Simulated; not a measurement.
## ZrS2/ZnCl2: band offsets and transmission through a thin layer

Aim: the band alignment of ZrS2/ZnCl2 and what a thin layer of the second crystal passes. The lead is ZrS2 1T layers and the layer set into it ZnCl2 1T layers, on a common net of side 3.635 Å (-0.9 % and +1.0 % against typed lattice constants near PBE's). Layer spacings come from each crystal relaxed along the normal on that net, and the joins take the mean spacing. The first steps treat the bulk crystals alone.

Calculated with an electronic-structure code; PBE+D3(BJ) DFT, plane waves, PAW files, in the first sound run; inputs show where later runs differ.

## Step 1: The starting structure

Symmetry: P-3m1, No. 164, trigonal system. Conventional cell: a = 3.635 Å, b = 3.635 Å, c = 5.900 Å, α = 90.00°, β = 90.00°, γ = 120.00°. Nearest to Cl lie 3 Zn at 2.50 Å. Zn has 6 Cl at 2.50 Å nearest. Farther neighbours and most contacts between anions are not listed.

## Step 2: Relaxing along the normal, strain 0.0097, crystal ZnCl2 1T layers

The crystal is held to the common net and relaxed along the normal.

The input, input.yaml:

```yaml
crystal:
  lattice:
    - [3.635, 0.0, 0.0]
    - [-1.8175, 3.1480023428, 0.0]
    - [0.0, 0.0, 5.9]
  atoms:
    - { symbol: Cl, position: [0.3333333333, 0.6666666667, 0.0] }
    - { symbol: Zn, position: [0.0, 0.0, 0.2288135593] }
    - { symbol: Cl, position: [0.6666666667, 0.3333333333, 0.4576271186] }
kpoints:
  mp_grid: { grid: [8, 8, 4] }
scf:
  occupations: { method: fixed }
  max_iter: 120
hamiltonian:
  xc: pbe
  dispersion: d3bj
output: {}
relax:
  f_tol: 0.01
  max_steps: 40
  cell: { fix: [a, b, angles] }
```

Command:

```
$ dft run input.yaml --threads 4 --pin off --max-ram 10240MiB --backend cpu --events-out ev --progress --plain --runs-dir out
```

Numbers of over 12 decimals in the logs are rounded to 6 here.

Output:

```text
Engine: dft, x86_64-unknown-linux-gnu
Pseudopotentials: kind: paw
Pseudopotential: Cl, paw, valence charge 7, recommended cutoff 420 eV (normal), Cl.paw
Pseudopotential: Zn, paw, valence charge 12, recommended cutoff 420 eV (normal), Zn.paw
Functional definition: PBE
  parameter kappa = 0.804
  parameter beta = 0.066725
  exchange = pbe_x(kappa = kappa, mu = beta*pi^2/3)
  correlation = pbe_c(beta = beta)
Crystal: 3 atoms, lattice volume = 67.514 Å³
Basis set: ecut = 420 eV, 1315 PW (Γ), exchange–correlation on 50×50×80 points (8 copies of the dense FFT grid, shifted against one another)
Bands: 17, of which v1, the nominal top of the filled ones, is band 13 counted from 1 (12 counted from 0)
Symmetry: 12 space group operations
Space group: P-3m1 (ITA 164), of the structure as read, at distance tolerance 4.1e-5 Å
k-points: 35 of 256
Non-local potential: Cl, projectors of the file, l = 0: 2, l = 1: 2, l = 2: 2
Non-local potential: Zn, projectors of the file, l = 0: 2, l = 1: 2, l = 2: 3, l = 3: 1
PAW form: soft (Blöchl's): semilocal exchange-correlation on the pseudo side does not see the compensation charge
PAW one-centre angular grid: Cl, 110 points (default); XC on 64 Gauss nodes
PAW one-centre angular grid: Zn, 590 points (default); XC on 64 Gauss nodes
Initial density: superposition of atomic densities (neutral atoms: chi_scale 0, normalization atom), corrected by the library's trained network
Initial wavefunctions: pseudopotential atomic-orbital guess
Functional: x = pbe(κ = 0.804, μ = 0.219515), c = pbe(β = 0.066725)
SCF iter   1: F=—  HF=-5481.935779 eV  |F-HF|=—  |Δ(HF+E_count)|=         —  Δρ=1.14e-3  dr2=9.40e-4  ethr=1.77e-3  ⟨swp⟩=4.9  Hψ=2875  notcnv=0  defer=67
preconditioner: auto → Resta (q_TF=auto, 2.327 Å⁻¹)  ε∞=4.4  [insulator: Δε(μ)=4.062 eV  Ē_g=12.448 eV  n_scr=22 (ndim 8)  ℏωp=23.0 eV  f_vac=0.108  ε∞_Penn≈4.4]
SCF iter   2: F=—  HF=-5481.935433 eV  |F-HF|=—  |Δ(HF+E_count)|=   3.47e-4  Δρ=4.20e-4  dr2=1.41e-4  ethr=3.61e-6  ⟨swp⟩=2.0  Hψ=1397  notcnv=0  defer=70
SCF iter   3: F=—  HF=-5481.935416 eV  |F-HF|=—  |Δ(HF+E_count)|=   1.63e-5  Δρ=3.12e-4  dr2=6.33e-5  ethr=5.44e-7  ⟨swp⟩=2.0  Hψ=979  notcnv=0  defer=67
SCF iter   4: F=—  HF=-5481.935434 eV  |F-HF|=—  |Δ(HF+E_count)|=   1.76e-5  Δρ=8.01e-5  dr2=7.06e-6  ethr=2.44e-7  ⟨swp⟩=2.0  Hψ=980  notcnv=0  defer=46
SCF iter   5: F=—  HF=-5481.935434 eV  |F-HF|=—  |Δ(HF+E_count)|=   2.14e-7  Δρ=4.99e-5  dr2=2.15e-6  ethr=2.72e-8  ⟨swp⟩=2.2  Hψ=986  notcnv=0  defer=58
SCF iter   6: F=—  HF=-5481.935435 eV  |F-HF|=—  |Δ(HF+E_count)|=   3.91e-7  Δρ=1.88e-5  dr2=3.19e-7  ethr=8.25e-9  ⟨swp⟩=2.1  Hψ=1027  notcnv=0  defer=59
SCF iter   7: F=-5481.935434 eV  HF=-5481.935434 eV  |F-HF|=3.69e-9  |Δ(HF+E_count)|=   7.84e-8  Δρ=3.06e-6  dr2=6.40e-9  ethr=3.85e-10  ⟨swp⟩=4.1  Hψ=2102  notcnv=0
SCF 1 converged in 7 iterations: F = -5481.935434 eV  dr2 = 6.40e-9
  greatest PAW one-centre occupation: 0.990 electrons in one spin orbital (limit 2), on the Zn atom at site 1 (counted from 0), in its partial waves of l = 2
relax step   1: F+E_penalty+E_count = -5481.93543447 eV  Δ(F+E_penalty+E_count) = +0.000e0 eV  max|allowed force component| = 3.844e-2 eV/Å  Δτ_max = 0.0000 Å  P = -1.730 GPa  Ω = 67.514 Å³  fix = [a, b, alpha, beta, gamma]  reactions: a -2.264, b -2.264 GPa  (7 SCF iters, dr2 threshold 1.00e-7 eV, accepted)
Crystal: 3 atoms, lattice volume = 66.809 Å³
Initial density: handed on by an earlier stage of this run
Initial wavefunctions: those handed on with the density
iter 1 solved again at ethr=2.36e-6 eV; its pass at ethr=3.10e-3 eV (dr2=6.15e-4 eV) is discarded
SCF iter   1: F=—  HF=-5481.937607 eV  |F-HF|=—  |Δ(HF+E_count)|=         —  Δρ=8.09e-4  dr2=5.90e-4  ethr=2.36e-6  ⟨swp⟩=2.3  Hψ=3394  notcnv=0  defer=35
automatic band count: iteration 1 solves 16 bands in place of 17: the levels show a gap, and the empty bands left out lie too high to hold charge; the band table lists the bands solved (type scf.n_extra_bands for more)
preconditioner: auto → Resta (q_TF=auto, 2.331 Å⁻¹)  ε∞=4.8  [insulator: Δε(μ)=4.067 eV  Ē_g=11.911 eV  n_scr=22 (ndim 8)  ℏωp=23.2 eV  f_vac=0.097  ε∞_Penn≈4.8]
SCF iter   2: F=—  HF=-5481.937462 eV  |F-HF|=—  |Δ(HF+E_count)|=   1.45e-4  Δρ=3.25e-4  dr2=7.95e-5  ethr=2.27e-6  ⟨swp⟩=2.0  Hψ=969  notcnv=0  defer=33
SCF iter   3: F=—  HF=-5481.937440 eV  |F-HF|=—  |Δ(HF+E_count)|=   2.21e-5  Δρ=1.76e-4  dr2=2.84e-5  ethr=3.06e-7  ⟨swp⟩=2.0  Hψ=943  notcnv=0  defer=23
SCF iter   4: F=—  HF=-5481.937434 eV  |F-HF|=—  |Δ(HF+E_count)|=   5.39e-6  Δρ=6.73e-5  dr2=2.74e-6  ethr=1.09e-7  ⟨swp⟩=2.0  Hψ=944  notcnv=0  defer=30
SCF iter   5: F=-5481.937436 eV  HF=-5481.937436 eV  |F-HF|=1.67e-7  |Δ(HF+E_count)|=   1.51e-6  Δρ=1.26e-5  dr2=1.58e-7  ethr=1.15e-9  ⟨swp⟩=3.1  Hψ=2539  notcnv=0
SCF 2 converged in 5 iterations: F = -5481.937436 eV  dr2 = 1.58e-7
relax step   2: F+E_penalty+E_count = -5481.93743611 eV  Δ(F+E_penalty+E_count) = -2.002e-3 eV  max|allowed force component| = 5.588e-3 eV/Å  Δτ_max = 0.0081 Å  P = -1.523 GPa  Ω = 66.809 Å³  energy of the carried Pulay correction = +2.016e-4 eV  fix = [a, b, alpha, beta, gamma]  reactions: a -2.129, b -2.129 GPa  (5 SCF iters, dr2 threshold 3.00e-7 eV, accepted)
Crystal: 3 atoms, lattice volume = 65.539 Å³
Basis set: ecut = 420 eV, 1255 PW (Γ), exchange–correlation on 50×50×80 points (8 copies of the dense FFT grid, shifted against one another)
iter 1 solved again at ethr=1.04e-5 eV; its pass at ethr=3.10e-3 eV (dr2=2.70e-3 eV) is discarded
SCF iter   1: F=—  HF=-5481.939354 eV  |F-HF|=—  |Δ(HF+E_count)|=         —  Δρ=1.67e-3  dr2=2.56e-3  ethr=1.04e-5  ⟨swp⟩=2.2  Hψ=3555  notcnv=0  defer=35
automatic band count: iteration 1 solves 16 bands in place of 17: the levels show a gap, and the empty bands left out lie too high to hold charge; the band table lists the bands solved (type scf.n_extra_bands for more)
preconditioner: auto → Resta (q_TF=auto, 2.339 Å⁻¹)  ε∞=4.8  [insulator: Δε(μ)=4.014 eV  Ē_g=11.942 eV  n_scr=22 (ndim 8)  ℏωp=23.4 eV  f_vac=0.078  ε∞_Penn≈4.8]
SCF iter   2: F=—  HF=-5481.938719 eV  |F-HF|=—  |Δ(HF+E_count)|=   6.35e-4  Δρ=6.55e-4  dr2=3.61e-4  ethr=9.85e-6  ⟨swp⟩=2.0  Hψ=997  notcnv=0  defer=35
SCF iter   3: F=—  HF=-5481.938621 eV  |F-HF|=—  |Δ(HF+E_count)|=   9.79e-5  Δρ=3.57e-4  dr2=1.11e-4  ethr=1.39e-6  ⟨swp⟩=2.0  Hψ=955  notcnv=0  defer=35
SCF iter   4: F=—  HF=-5481.938603 eV  |F-HF|=—  |Δ(HF+E_count)|=   1.88e-5  Δρ=1.41e-4  dr2=1.31e-5  ethr=4.27e-7  ⟨swp⟩=2.0  Hψ=944  notcnv=0  defer=13
SCF iter   5: F=—  HF=-5481.938609 eV  |F-HF|=—  |Δ(HF+E_count)|=   6.10e-6  Δρ=2.70e-5  dr2=7.75e-7  ethr=5.03e-8  ⟨swp⟩=2.1  Hψ=955  notcnv=0  defer=19
SCF iter   6: F=-5481.938610 eV  HF=-5481.938610 eV  |F-HF|=1.08e-7  |Δ(HF+E_count)|=   9.48e-7  Δρ=8.54e-6  dr2=5.39e-8  ethr=9.43e-10  ⟨swp⟩=5.0  Hψ=2429  notcnv=0
SCF 3 converged in 6 iterations: F = -5481.938610 eV  dr2 = 5.39e-8
relax step   3: F+E_penalty+E_count = -5481.93860977 eV  Δ(F+E_penalty+E_count) = -1.174e-3 eV  max|allowed force component| = 7.723e-3 eV/Å  Δτ_max = 0.0225 Å  P = -1.340 GPa  Ω = 65.539 Å³  energy of the carried Pulay correction = +5.705e-4 eV  fix = [a, b, alpha, beta, gamma]  reactions: a -2.038, b -2.038 GPa  (6 SCF iters, dr2 threshold 2.45e-7 eV, accepted)
[...]
relax step   4: F+E_penalty+E_count = -5481.93860767 eV  Δ(F+E_penalty+E_count) = +2.105e-6 eV  max|allowed force component| = 2.094e-3 eV/Å  Δτ_max = 0.0070 Å  P = -1.359 GPa  Ω = 65.868 Å³  energy of the carried Pulay correction = +4.744e-4 eV  fix = [a, b, alpha, beta, gamma]  reactions: a -2.038, b -2.038 GPa  (6 SCF iters, dr2 threshold 8.02e-9 eV, accepted)
Initial wavefunctions: pseudopotential atomic-orbital guess (no wavefunctions were taken with the density)
iter 1 solved again at ethr=2.40e-7 eV; its pass at ethr=3.10e-3 eV (dr2=6.24e-5 eV) is discarded
SCF iter   1: F=—  HF=-5481.938150 eV  |F-HF|=—  |Δ(HF+E_count)|=         —  Δρ=3.98e-5  dr2=2.85e-7  ethr=2.40e-7  ⟨swp⟩=2.4  Hψ=4317  notcnv=0  defer=70
preconditioner: auto → Resta (q_TF=auto, 2.337 Å⁻¹)  ε∞=4.5  [insulator: Δε(μ)=4.044 eV  Ē_g=12.499 eV  n_scr=22 (ndim 8)  ℏωp=23.3 eV  f_vac=0.085  ε∞_Penn≈4.5]
SCF iter   2: F=—  HF=-5481.938154 eV  |F-HF|=—  |Δ(HF+E_count)|=   3.42e-6  Δρ=5.20e-5  dr2=8.57e-7  ethr=1.10e-9  ⟨swp⟩=2.0  Hψ=1034  notcnv=0  defer=62
SCF iter   3: F=—  HF=-5481.938154 eV  |F-HF|=—  |Δ(HF+E_count)|=   2.64e-8  Δρ=1.12e-5  dr2=3.24e-8  ethr=1.10e-9  ⟨swp⟩=2.0  Hψ=977  notcnv=0  defer=61
SCF iter   4: F=—  HF=-5481.938154 eV  |F-HF|=—  |Δ(HF+E_count)|=   3.57e-8  Δρ=1.44e-6  dr2=5.58e-10  ethr=1.25e-10  ⟨swp⟩=2.0  Hψ=976  notcnv=0  defer=62
SCF iter   5: F=—  HF=-5481.938154 eV  |F-HF|=—  |Δ(HF+E_count)|=   3.50e-9  Δρ=4.06e-7  dr2=1.05e-10  ethr=2.15e-12  ⟨swp⟩=2.0  Hψ=990  notcnv=0  defer=62
SCF iter   6: F=-5481.938154 eV  HF=-5481.938154 eV  |F-HF|=3.09e-11  |Δ(HF+E_count)|=  1.64e-10  Δρ=1.21e-7  dr2=1.53e-11  ethr=1.00e-12  ⟨swp⟩=6.0  Hψ=2898  notcnv=0
SCF 5 converged in 6 iterations: F = -5481.938154 eV  dr2 = 1.53e-11
relax step   5: F+E_penalty+E_count = -5481.93815354 eV  Δ(F+E_penalty+E_count) = +4.541e-4 eV  max|allowed force component| = 2.191e-3 eV/Å  Δτ_max = 0.0000 Å  P = -1.359 GPa  Ω = 65.868 Å³  fix = [a, b, alpha, beta, gamma]  reactions: a -2.037, b -2.037 GPa  stress off target by 4.37e-3 GPa on what of the cell is left free  SCF on the basis re-selected at this cell (its energy is not comparable with the rows above)  (6 SCF iters)
basis re-selected at this cell: Δ(F+E_penalty+E_count) = +4.541e-4 eV, ΔP = -0.001 GPa vs the last step (what re-selecting the basis moved, of the pressure what is left beyond the Pulay correction that the steps carried, after the strain that the cell walked since its last selection, with what the two solves' SCF thresholds leave and, on support functions, any second-order correction that the steps lacked; it is no m [...]
SCF converged after 6 iterations
Free energy (F): -5481.938154 eV
Harris-Foulkes:  -5481.938154 eV  (|F-HF|=3.09e-11)
Internal energy: -5481.938154 eV  (E = F + TS)
E sigma→0 (E₀):  -5481.938154 eV
Fermi energy:    2.734250 eV
--- Per-component energies (eV) ---
  E_band       = -48.140977
  E_kinetic    = 452.245788
  E_local      = -2731.536717  (includes V_loc(G=0)·N_el)
  E_nonlocal   = 676.603137
  E_hartree    = 1124.056656
  E_xc         = -349.589631
  E_vxc        = -293.714074  (∫ρ·V_xc dr)
  E_paw        = -3151.803867  (= ΣΔE_a)
  E_vpaw       = -399.852342  (= ΣTr[D̂ρ^β])
  E_aug_tail   = -0.000183  (compensation charges beyond the density's cutoff)
  E_ewald      = -1501.228399
  E_disp       = -0.684937  (pairwise vdW)
  E_smearing   = -0.000000  (= −TS)
  E_closure    = -0.000000  (closes the sum)
  Σ components = -5481.938154   (vs F -5481.938154, Δ=0.00e0)
--- Forces (eV/Å), atoms counted from 1 ---
  atom   1  Cl     0.00000000     0.00000000    -0.00219136
  atom   2  Zn     0.00000000     0.00000000     0.00000000
  atom   3  Cl     0.00000000    -0.00000000     0.00219136
  max |Σ_I F_I| component: 3.70e-17 eV/Å
--- Stress (GPa, compression-positive) ---
       -2.036880       0.000000      -0.000000
        0.000000      -2.036880       0.000000
        0.000000       0.000000      -0.004370
  P = ⅓ Tr σ = -1.3594 GPa (-13.594 kbar)
--- Relaxed structure (4 steps of the walk, 4 accepted, 1 SCFs on fresh bases) ---
  F+E_penalty+E_count = -5481.93815354 eV   max|allowed force component| = 2.191e-3 eV/Å   (the final SCF, on the basis selected at the relaxed cell)
  cell:  # Å, volume = 65.8675 Å³
    - [3.635000, 0, 0]
    - [-1.817500, 3.148002, 0]
    - [0, 0, 5.756146]
  atoms:
    - { symbol: Cl, position: [0.333333, 0.666667, -0.00399256] }
    - { symbol: Zn, position: [0, 0, 0.228814] }
    - { symbol: Cl, position: [0.666667, 0.333333, 0.461620] }
```

Wall time 2.1 s (4 threads of Intel Xeon Platinum 8488C (Sapphire Rapids), shared host); peak memory 0.44 GiB; 7 s of CPU time.

Step by step:

| step | energy less that of the first step (eV) | largest force component (eV/Å) | pressure (GPa) | volume (Å³) |
| --- | --- | --- | --- | --- |
| 1 | 0.0000 | 0.0384 | -1.73 | 67.51 |
| 2 | -0.0020 | 0.0056 | -1.52 | 66.81 |
| 3 | -0.0032 | 0.0077 | -1.34 | 65.54 |
| 4 | -0.0032 | 0.0021 | -1.36 | 65.87 |
| 5* | -0.0027 | 0.0022 | -1.36 | 65.87 |

Relaxation steps marked * repeat the geometry before them on a plane-wave basis chosen anew for their cell, so energy and pressure can jump there.

Forces are held to the 12 operations that the run works with; a distortion that breaks them can't arise in this run.

| conventional cell, symmetrised | before | after | change |
| --- | --- | --- | --- |
| a (Å) | 3.635 | 3.635 | +0.0 % |
| b (Å) | 3.635 | 3.635 | +0.0 % |
| c (Å) | 5.900 | 5.756 | -2.4 % |
| volume (Å³/atom) | 22.50 | 21.96 | -2.4 % |

The atoms that moved most (Å, as changes of fractional coordinates times the final cell):

| atom | dx | dy | dz | length |
| --- | --- | --- | --- | --- |
| Cl1 | 0.000 | 0.000 | -0.023 | 0.023 |
| Cl3 | 0.000 | 0.000 | 0.023 | 0.023 |

Final coordinates:

```xyz
3
Lattice="3.6350 0.0000 0.0000 -1.8175 3.1480 0.0000 0.0000 0.0000 5.7561" Properties=species:S:1:pos:R:3 pbc="T T T"
Cl    0.0000    2.0987   -0.0230
Zn    0.0000    0.0000    1.3171
Cl    1.8175    1.0493    2.6572
```

Numbers from this step:

* free energy: -5481.9382 eV
* Fermi energy: 2.734 eV
* pressure: -1.359 GPa

The relaxation ends with a largest force component of 0.0022 eV/Å.

## Step 3: The bulk crystal and its band edges, strain 0.0097, crystal ZnCl2 1T layers

This step: PBE DFT, plane waves, PAW files.

The band edges of this cell are searched, off the mesh as well.

The input, input.yaml:

```yaml
crystal:
  lattice:
    - [3.635, 0.0, 0.0]
    - [-1.8175, 3.1480023428, 0.0]
    - [0.0, 0.0, 5.7561461318]
  atoms:
    - { symbol: Cl, position: [0.3333333333, 0.6666666667, -0.0039925638] }
    - { symbol: Zn, position: [0.0, 0.0, 0.2288135593] }
    - { symbol: Cl, position: [0.6666666667, 0.3333333333, 0.4616196824] }
kpoints:
  mp_grid: { grid: [8, 8, 4] }
  band_path: { path: [VBM, CBM], npoints: 24 }
scf:
  occupations: { method: fixed }
  max_iter: 120
hamiltonian:
  xc: pbe
output:
  eigenvalues: true
checkpoint:
  write: ZnCl2.run
  compress: false
  write_wavefunctions: false
```

Output:

```text
[...]
Crystal: 3 atoms, lattice volume = 65.868 Å³
Basis set: ecut = 420 eV, 1279 PW (Γ)
Bands: 17, of which v1, the nominal top of the filled ones, is band 13 counted from 1 (12 counted from 0)
Symmetry: 12 space group operations
[...]
k-points: 35 of 256
[...]
SCF iter   1: F=—  HF=-5481.253482 eV  |F-HF|=—  |Δ(HF+E_count)|=         —  Δρ=1.17e-3  dr2=7.00e-4  ethr=1.77e-3  ⟨swp⟩=4.9  Hψ=2846  notcnv=0  defer=66
[...]
SCF iter   7: F=-5481.253281 eV  HF=-5481.253281 eV  |F-HF|=3.98e-8  |Δ(HF+E_count)|=   1.11e-7  Δρ=8.40e-6  dr2=6.19e-8  ethr=3.85e-10  ⟨swp⟩=4.3  Hψ=2665  notcnv=0
SCF 1 converged in 7 iterations: F = -5481.253281 eV  dr2 = 6.19e-8
[...]
NSCF: frozen V_eff on 34 k-points
[...]
SCF converged after 7 iterations
Free energy (F): -5481.253281 eV
[...]
Internal energy: -5481.253281 eV  (E = F + TS)
E sigma→0 (E₀):  -5481.253281 eV
Fermi energy:    2.734424 eV
[...]
--- Band table (eV; the first three rows and the last of 35) ---
  k-point 0: bands = [... 9 lower, 2.2625, 2.5881, 2.5881, 2.7108, 6.7779, 9.1940, 11.8300, 11.8300]
  k-point 1: bands = [... 9 lower, 2.2214, 2.2214, 2.6348, 2.6348, 7.2636, 9.2161, 11.7352, 11.7352]
  k-point 2: bands = [... 9 lower, 2.1880, 2.1880, 2.6738, 2.6738, 7.7437, 9.2057, 11.6484, 11.6484]
  k-point 34: bands = [... 9 lower, 0.2356, 0.7891, 2.5698, 2.6607, 8.2295, 11.1671, 11.4496, 12.5605]
```

Run time: 1.4 s. Hardware: 4 threads; peak memory 0.4 GiB.

The column dr2 measures how far the density is from self-consistency, as an energy; F and HF (Harris–Foulkes) agree once it is small.

Numbers from this step:

| Property | Result |
| --- | --- |
| free energy | -5481.2533 eV |
| gap on the k-mesh | 4.043 eV |
| gap on path | 4.043 eV, by band count; negative where bands overlap |
| edge places on path | 0, 0.4143 1/A along the path |

The electronic bands at the labelled points (eV, zero at the Fermi level (highest filled level under fixed occupations); v1 is the highest filled band, c1 the lowest empty one):

| point | v4 | v3 | v2 | v1 | c1 | c2 | c3 |
| --- | --- | --- | --- | --- | --- | --- | --- |
| VBM | -1.45 | -0.47 | -0.33 | 0.00 | 5.17 | 7.81 | 7.94 |
| halfway | -0.75 | -0.26 | -0.15 | -0.02 | 4.46 | 6.89 | 8.54 |
| CBM | -0.47 | -0.15 | -0.15 | -0.02 | 4.04 | 6.46 | 9.10 |

The searched edges give 4.04 eV, as on the mesh.

(Part 1 of 4 ends here.)

[Logs are printed without paths, hosts, clocks, repeated set-up lines and the standing remarks that a program may print on its own settings, such as how far it seeks lower states.]

[Hosts, paths, dates, database ids (printed as entryN), source tags and the programs' standing remarks are cut or masked in the printed files.]
